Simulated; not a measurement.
# Te2Pd monolayer (1T): modes against biaxial strain in the plane of the sheet

Wanted: the shifts of the zone-centre modes of Te2Pd monolayer (1T) with strain.

Program: an electronic-structure code. Level of theory: DFT PBEsol, scalar-relativistic, plane waves, PAW; PAW set soft_1. Results are calculated unless marked as measured.

This is a report of a sequence of runs, with most program output left out.

## 1. The structure

The cell holds 3 atoms: 1 Pd and 2 Te. Its edges and angles: a = 3.880 Å, b = 3.880 Å, c = 30.424 Å, α = 90.0°, β = 90.0°, γ = 120.0°. Vacuum lies along c. The height across the vacuum is the one that the program set for its solve, not the one typed.

## 2. A rough relaxation first

A rough relaxation comes first, because large forces or stress need no tight tolerances yet. The program lengthens the typed cell of 20.0 Å along the normal to 30.4 Å, as its cut-off of the electrostatics needs, and moves no atom.

File input.yaml:

```yaml
crystal:
  lattice:
    - [3.88, 0.0, 0.0]
    - [-1.94, 3.36018, 0.0]
    - [0.0, 0.0, 20.0]
  atoms:
    - { symbol: Pd, position: [0.0, 0.0, 0.5] }
    - { symbol: Te, position: [0.333333, 0.666667, 0.5828] }
    - { symbol: Te, position: [0.666667, 0.333333, 0.4172] }
  periodic: [true, true, false]
kpoints:
  mp_grid: { grid: [6, 6, 1] }
hamiltonian:
  xc: pbesol
  pseudopotentials: { kind: paw, paw: { folder: soft_1 }, xc_functional: pbe }
scf:
  occupations: { method: gaussian, width: 0.1 }
output:
  forces: true
  stress: true
  eigenvalues: true
relax:
  adjacent_minimum: "off"
  f_tol: 0.05
  max_steps: 80
  cell: { stress_2d_tol: 0.02 }
```

On the command line:

```sh
$ dft run input.yaml --threads 4 --pin off --max-ram 16384MiB --backend cpu --events-out ev --progress --plain --runs-dir out
```

Elapsed: 4.3 s, on 4 threads of AMD EPYC 9R45, shared host; peak memory 0.77 GiB; 15 s of CPU time.

Step by step:

```
step  energy less that of the first step (eV)  largest force component (eV/Å)  volume (Å³)
   1                                   0.0000                          1.3732       396.65
   2                                  -0.3676                          0.1611       390.10
   3                                  -0.4131                          0.2445       407.89
   4                                  -0.4238                          0.0138       416.21
  5*                                  -0.4247                          0.0136       416.21
```

Relaxation steps marked * repeat the geometry before them on a plane-wave basis chosen anew for their cell, so energy and pressure can jump there.

Forces are held to the 12 operations that the run works with; a distortion that breaks them can't arise in this run.

```
cell as run  before  after  change
      a (Å)   3.880  3.975  +2.4 %
      b (Å)   3.880  3.975  +2.4 %
```

The atoms that moved most (Å, along periodic axes as changes of fractional coordinates times the final cell, across vacuum about the mean position):

```
atom     dx     dy      dz  length
 Te2  0.000  0.000  -0.299   0.299
 Te3  0.000  0.000   0.299   0.299
```

The relaxed structure:

```
Pd Te
1.0
     3.97451    0.00000    0.00000
    -1.98726    3.44203    0.00000
     0.00000    0.00000   30.42400
Pd Te
1 2
Direct
  0.00000 0.00000 0.32869
  0.33333 0.66667 0.37329
  0.66667 0.33333 0.28409
```

This step gave:

| Quantity | Value |
| --- | --- |
| gap on the k-mesh | 0.4778 eV |
| area per atom | 4.56 Å² |

The relaxation ends with a largest force component of 0.014 eV/Å.

## 3. Bringing the structure to rest

Harmonic phonons are second derivatives at a point where the forces vanish, and they are wanted at zero stress, so atoms and cell are relaxed first.

File input.yaml:

```yaml
crystal:
  lattice:
    - [3.9745109895, 0.0, 0.0]
    - [-1.9872554947, 3.4420274845, 0.0]
    - [0.0, 0.0, 30.424]
  atoms:
    - { symbol: Pd, position: [0.0, 0.0, 0.328687878] }
    - { symbol: Te, position: [0.3333333333, 0.6666666667, 0.3732854572] }
    - { symbol: Te, position: [0.6666666667, 0.3333333333, 0.2840902988] }
  periodic: [true, true, false]
kpoints:
  mp_grid: { grid: [12, 12, 1] }
hamiltonian:
  xc: pbesol
  pseudopotentials: { kind: paw, paw: { folder: soft_1 }, xc_functional: pbe }
scf:
  occupations: { method: gaussian, width: 0.02 }
output:
  forces: true
  stress: true
  eigenvalues: true
  write_density: true
  write_potential: true
  elf: true
  volumetric_format: npy
relax:
  adjacent_minimum: "off"
  f_tol: 0.005
  max_steps: 80
  cell: { stress_2d_tol: 0.02 }
```

Wall time 8.9 s (4 threads); peak memory 0.88 GiB; 33 s of CPU time.

The steps of the relaxation:

```
step  energy less that of the first step (eV)  largest force component (eV/Å)  volume (Å³)
   1                                   0.0000                          0.0278       416.21
   2                                   0.0001                          0.0766       414.26
   3                                  -0.0005                          0.0092       414.68
   4                                  -0.0006                          0.0003       414.18
  5*                                  -0.0005                          0.0003       414.18
```

Relaxation steps marked * repeat the geometry before them on a plane-wave basis chosen anew for their cell, so energy and pressure can jump there. Relaxation step 2 was tried and not accepted.

The run keeps the 12 symmetry operations that it works with, so distortions that break them were not tested.

```
cell as run  before  after  change
      a (Å)   3.975  3.965  -0.2 %
      b (Å)   3.975  3.965  -0.2 %
```

The relaxed structure:

```xyz
3
Lattice="3.9648 0.0000 0.0000 -1.9824 3.4336 0.0000 0.0000 0.0000 30.4240" Properties=species:S:1:pos:R:3
Pd    0.0000    0.0000   10.0000
Te    0.0000    2.2891   11.3653
Te    1.9824    1.1445    8.6347
```

This step gave:

| Property | Result |
| --- | --- |
| gap on the k-mesh | 0.2437 eV |
| area per atom | 4.538 Å² |

Valence density in the ac plane at fractional y = 0.000, with atoms of Pd within 0.2 Å of it. It is the smooth field of the valence electrons, not physical close to the nuclei.

Ten steps, logarithmic in the rise over the least value, from '0' (0.00 × 1e0 e/Å³) to '9' (7.12 × 1e0 e/Å³), each cell a mean:
```
00000000000000
00000000000000
00000000000000
00000000000000
00000000000000
00000000000000
00000000000000
00000000000000
00000000000000
00000000000000
00000000000000
00000000000000
00000000000000
00000000000000
11112233222111
98743333333579
99753333333589
11122233322111
00000000000000
00000000000000
00000000000000
00000000000000
00000000000000
00000000000000
```
Columns run along a (4.0 Å), rows up along c (30.4 Å). Atoms in or near the plane, at fractional coordinates: Pd at (0.00, 0.33).

Electrostatic potential energy in the ac plane at fractional y = 0.000, with atoms of Pd within 0.2 Å of it. With pseudopotentials it is smooth inside the atoms' cores, unlike the true potential.

Ten even steps from '_' (-11 eV) to '@' (0 eV), each cell a mean:
```
@@@@@@@@@@@@@@@@@@@@@@@@@@@@
@@@@@@@@@@@@@@@@@@@@@@@@@@@@
@@@@@@@@@@@@@@@@@@@@@@@@@@@@
@@@@@@@@@@@@@@@@@@@@@@@@@@@@
@@@@@@@@@@@@@@@@@@@@@@@@@@@@
@@@@@@@@@@@@@@@@@@@@@@@@@@@@
@@@@@@@@@@@@@@@@@@@@@@@@@@@@
@@@@@@@@@@@@@@@@@@@@@@@@@@@@
@@@@@@@@@@@@@@@@@@@@@@@@@@@@
@@@@@@@@@@@@@@@@@@@@@@@@@@@@
@@@@@@@@@@@@@@@@@@@@@@@@@@@@
@@@@@@@@@@@@@@@@@@@@@@@@@@@@
@@@@@@@@@@@@@@@@@@@@@@@@@@@@
@@@@@@@@@@@@@@@@@@@@@@@@@@@@
@@%%%%%%**++----==++##%%%%%%
____..::======--==++--::..__
______::==++======++--..____
%%%%%%##**==--::--++##%%%%%%
@@@@@@@@@@@@@@@@@@@@@@@@@@@@
@@@@@@@@@@@@@@@@@@@@@@@@@@@@
@@@@@@@@@@@@@@@@@@@@@@@@@@@@
@@@@@@@@@@@@@@@@@@@@@@@@@@@@
@@@@@@@@@@@@@@@@@@@@@@@@@@@@
@@@@@@@@@@@@@@@@@@@@@@@@@@@@
```
Columns run along a (4.0 Å; values clipped at the 3rd and 97th percentile), rows up along c (30.4 Å). Atoms in or near the plane, at fractional coordinates: Pd at (0.00, 0.33).

ELF in the ac plane at fractional y = 0.000, with atoms of Pd within 0.2 Å of it. It is the smooth field of the valence electrons, not physical close to the nuclei.

Ten even steps from '0' (0.00) to '9' (0.63), each cell a mean:
```
00000000000000
00000000000000
00000000000000
00000000000000
00000000000000
00000000000000
00000000000000
00000000000000
00000000000000
00000000000000
00000000000000
00000000000000
00000000000000
00002455531000
11247999986421
55545666665455
55545666655555
11247999986421
00012456532000
00000000000000
00000000000000
00000000000000
00000000000000
00000000000000
```
Columns run along a (4.0 Å), rows up along c (30.4 Å). Atoms in or near the plane, at fractional coordinates: Pd at (0.00, 0.33).

## 4. Tight relaxation

Phonons need small forces and stress, so the relaxation is finished with tight tolerances on 12×12×1 k points.

input.yaml, the sections that differ from step 3:

```yaml
crystal:
  lattice:
    - [3.9647917863, 0.0, 0.0]
    - [-1.9823958931, 3.4336104076, 0.0]
    - [0.0, 0.0, 30.424]
  atoms:
    - { symbol: Pd, position: [0.0, 0.0, 0.328687878] }
    - { symbol: Te, position: [0.3333333333, 0.6666666667, 0.3735649888] }
    - { symbol: Te, position: [0.6666666667, 0.3333333333, 0.2838107672] }
  periodic: [true, true, false]
relax:
  adjacent_minimum: "off"
  f_tol: 0.001
  max_steps: 60
  cell: { stress_2d_tol: 0.002 }
# kpoints, hamiltonian, scf, output: as in step 3
```

The job ended after 6.3 s (4 threads; peak memory 0.87 GiB; 23 s of CPU time).

Little changed from the start: no atom moved by 0.005 Å and no cell edge by 0.1 %.

Numbers from this step:

| Quantity | Value |
| --- | --- |
| gap on the k-mesh | 0.2424 eV |
| area per atom | 4.537 Å² |

Valence density in the ac plane at fractional y = 0.333, with atoms of Te within 0.2 Å of it. It is the smooth field of the valence electrons, not physical close to the nuclei.

Ten steps, logarithmic in the rise over the least value, from '_' (0.00 × 1e0 e/Å³) to '@' (7.64 × 1e0 e/Å³), each cell a mean:
```
____________________________
____________________________
____________________________
____________________________
____________________________
____________________________
____________________________
____________________________
____________________________
____________________________
____________________________
____________________________
____________________________
____________________________
::::----::::..__________....
----====--::::..........::::
------------==++##%%%%**==--
::......::--==##@@@@@@##++--
______________............__
____________________________
____________________________
____________________________
____________________________
____________________________
```
Columns run along a (4.0 Å), rows up along c (30.4 Å). Atoms in or near the plane, at fractional coordinates: Te at (0.67, 0.28).

ELF in the ac plane at fractional y = 0.333, with atoms of Te within 0.2 Å of it. It is the smooth field of the valence electrons, not physical close to the nuclei.

Ten even steps from '0' (0.00) to '9' (0.72), each cell a mean:
```
00000000000000
00000000000000
00000000000000
00000000000000
00000000000000
00000000000000
00000000000000
00000000000000
00000000000000
00000000000000
00000000000000
00000000000000
00000000000000
34443210000001
78888641000125
56665432111124
43334565433566
63125886433578
20001479999986
00000001111100
00000000000000
00000000000000
00000000000000
00000000000000
```
Columns run along a (4.0 Å), rows up along c (30.4 Å). Atoms in or near the plane, at fractional coordinates: Te at (0.67, 0.28).

Electrostatic potential energy in the ac plane at fractional y = 0.333, with atoms of Te within 0.2 Å of it. With pseudopotentials it is smooth inside the atoms' cores, unlike the true potential.

Values in eV, 24 rows by 14 columns, each cell a mean:
```
  0   0   0   0   0   0   0   0   0   0   0   0   0   0
  0   0   0   0   0   0   0   0   0   0   0   0   0   0
  0   0   0   0   0   0   0   0   0   0   0   0   0   0
  0   0   0   0   0   0   0   0   0   0   0   0   0   0
  0   0   0   0   0   0   0   0   0   0   0   0   0   0
  0   0   0   0   0   0   0   0   0   0   0   0   0   0
  0   0   0   0   0   0   0   0   0   0   0   0   0   0
  0   0   0   0   0   0   0   0   0   0   0   0   0   0
  0   0   0   0   0   0   0   0   0   0   0   0   0   0
  0   0   0   0   0   0   0   0   0   0   0   0   0   0
  0   0   0   0   0   0   0   0   0   0   0   0   0   0
  0   0   0   0   0   0   0   0   0   0   0   0   0   0
  0   0   0   0   0   0   0   0   0   0   0   0   0   0
  0  -1  -1  -1   0   0   0   0   0   0   0   0   0   0
 -5  -6  -7  -7  -5  -3  -2  -1  -1  -1  -1  -1  -2  -3
 -6  -8  -9  -9  -7  -4  -3  -2  -2  -2  -2  -2  -2  -4
 -5  -5  -5  -5  -5  -6  -8 -10 -10  -8  -9 -10  -9  -8
 -4  -2  -1  -2  -3  -7 -10 -11  -9  -7  -8 -11 -10  -9
  0   0   0   0   0  -1  -1  -2  -2  -2  -2  -2  -1  -1
  0   0   0   0   0   0   0   0   0   0   0   0   0   0
  0   0   0   0   0   0   0   0   0   0   0   0   0   0
  0   0   0   0   0   0   0   0   0   0   0   0   0   0
  0   0   0   0   0   0   0   0   0   0   0   0   0   0
  0   0   0   0   0   0   0   0   0   0   0   0   0   0
```
Columns run along a (4.0 Å; values clipped at the 3rd and 97th percentile), rows up along c (30.4 Å). Atoms in or near the plane, at fractional coordinates: Te at (0.67, 0.28).

The largest force component left is 0.30 meV/Å, within the tolerances set.

## 5. Modes at rest

Phonons follow from the second derivative of the energy, found here by linear response.

The modes at rest are the reference of the series.

input.yaml, the sections that differ from step 4:

```yaml
crystal:
  lattice:
    - [3.964364127, 0.0, 0.0]
    - [-1.9821820635, 3.4332400439, 0.0]
    - [0.0, 0.0, 30.424]
  atoms:
    - { symbol: Pd, position: [0.0, 0.0, 0.328687878] }
    - { symbol: Te, position: [0.3333333333, 0.6666666667, 0.3735710559] }
    - { symbol: Te, position: [0.6666666667, 0.3333333333, 0.2838047001] }
  periodic: [true, true, false]
output:
  eigenvalues: true
phonons:
  method: dfpt
# kpoints, hamiltonian, scf: as in step 4
# relax: removed
```

Wall time 38 s (4 threads); peak memory 2 GiB; 2.3 min of CPU time.

This step gave:

| Item | Value |
| --- | --- |
| sum-rule residual before enforcement | 4.25e-5 eV/Å² |
| point group | -3m |
| highest optical mode at the zone centre (no LO-TO term) | 205.1 cm⁻¹ |
| lowest optical zone-centre mode | 122.1 cm⁻¹ |

Without the LO-TO term. Patterns of degenerate modes are one choice out of their space. The modes at Γ (shares of kinetic energy by element, %):

```
mode  frequency (cm⁻¹)  symmetry  Pd %  Te %
   1               0.0  acoustic    29    71
   2               0.0  acoustic    29    71
   3               0.0  acoustic    29    71
   4             122.1        Eg     0   100
   5             122.1        Eg     0   100
   6             141.6       A1g     0   100
   7             201.3        Eu    71    29
   8             201.3        Eu    71    29
   9             205.1       A2u    71    29
```

Displacements in mode 4 (122.1 cm⁻¹), the largest set to 1:
```
Pd1  0.00  0.00  0.00
Te2 -0.03  1.00  0.00
Te3  0.03 -1.00  0.00
```

Displacements in mode 7 (201.3 cm⁻¹), the largest set to 1:
```
Pd1  0.00  1.00  0.00
Te2  0.00 -0.42  0.00
Te3  0.00 -0.42  0.00
```

Before it was imposed, the acoustic sum rule was missed by 4.2e-5 eV/Å². Small misses are needed for a sound result but don't prove that mesh and cutoff are converged. The lowest optical mode is real, 122 cm⁻¹.

## 6. Relaxation of a member: biaxial strain of -1 % in the plane of the sheet

The cell takes a biaxial strain of -1 % in the plane of the sheet. The cell is held, and the atoms relax in it.

input.yaml, the sections that differ from step 5:

```yaml
crystal:
  lattice:
    - [3.9247204858, 0.0, 0.0]
    - [-1.9623602429, 3.3989076434, 0.0]
    - [0.0, 0.0, 30.424]
  atoms:
    - { symbol: Pd, position: [0.0, 0.0, 0.328687878] }
    - { symbol: Te, position: [0.3333333333, 0.6666666667, 0.3735710559] }
    - { symbol: Te, position: [0.6666666667, 0.3333333333, 0.2838047001] }
  periodic: [true, true, false]
output:
  forces: true
  stress: true
  eigenvalues: true
relax:
  adjacent_minimum: "off"
  f_tol: 0.001
  max_steps: 60
# kpoints, hamiltonian, scf: as in step 5
# phonons: removed
```

Run time: 7.4 s. Hardware: 4 threads; peak memory 0.83 GiB; 27 s of CPU time.

Step by step:

```
step  energy less that of the first step (eV)  largest force component (eV/Å)
   1                                   0.0000                          0.2233
   2                                   0.0166                          0.4134
   3                                  -0.0050                          0.0139
   4                                  -0.0051                          0.0034
   5                                  -0.0051                          0.0000
```

Relaxation step 2 was tried and not accepted.

Forces are held to the 12 operations that the run works with; a distortion that breaks them can't arise in this run.

The atoms that moved most (Å):

```
atom     dx     dy      dz  length
 Te2  0.000  0.000   0.023   0.023
 Te3  0.000  0.000  -0.023   0.023
```

Final coordinates:

```
Pd Te
1.0
     3.92472    0.00000    0.00000
    -1.96236    3.39891    0.00000
     0.00000    0.00000   30.42400
Pd Te
1 2
Direct
  0.00000 0.00000 0.32869
  0.33333 0.66667 0.37432
  0.66667 0.33333 0.28305
```

This step gave:

| Item | Value |
| --- | --- |
| gap on the k-mesh | 0.09975 eV |
| area per atom | 4.447 Å² |

The largest force component left is 0.012 meV/Å.

## 7. Modes of this member: biaxial strain of -1 % in the plane of the sheet

The zone-centre modes follow for biaxial strain of -1 % in the plane of the sheet.

input.yaml, the sections that differ from step 6:

```yaml
crystal:
  lattice:
    - [3.9247204858, 0.0, 0.0]
    - [-1.9623602429, 3.3989076434, 0.0]
    - [0.0, 0.0, 30.424]
  atoms:
    - { symbol: Pd, position: [0.0, 0.0, 0.328687878] }
    - { symbol: Te, position: [0.3333333333, 0.6666666667, 0.3743225046] }
    - { symbol: Te, position: [0.6666666667, 0.3333333333, 0.2830532514] }
  periodic: [true, true, false]
output:
  eigenvalues: true
phonons:
  method: dfpt
# kpoints, hamiltonian, scf: as in step 6
# relax: removed
```

It took 38 s on 4 threads; peak memory 2 GiB.

This step gave:

- sum-rule residual before enforcement: 6.62e-5 eV/Å²
- highest optical mode at the zone centre (no LO-TO term): 208.3 cm⁻¹
- lowest optical zone-centre mode: 123.0 cm⁻¹

Without the LO-TO term. Patterns of degenerate modes are one choice out of their space. The modes at Γ (shares of kinetic energy by element, %):

```
mode  frequency (cm⁻¹)  symmetry  Pd %  Te %
   1               0.0  acoustic    29    71
   2               0.0  acoustic    29    71
   3               0.0  acoustic    29    71
   4             123.0        Eg     0   100
   5             123.0        Eg     0   100
   6             142.4       A1g     0   100
   7             206.4        Eu    71    29
   8             206.4        Eu    71    29
   9             208.3       A2u    71    29
```

The lowest optical mode is real, 123 cm⁻¹, and the highest lies at 208.3 cm⁻¹.

[end of part 1 of 2]

[Logs are printed without paths, hosts, clocks, repeated set-up lines and the standing remarks that a program may print on its own settings, such as how far it seeks lower states.]

[Hosts, paths, dates, database ids (printed as entryN), source tags and the programs' standing remarks are cut or masked in the printed files.]
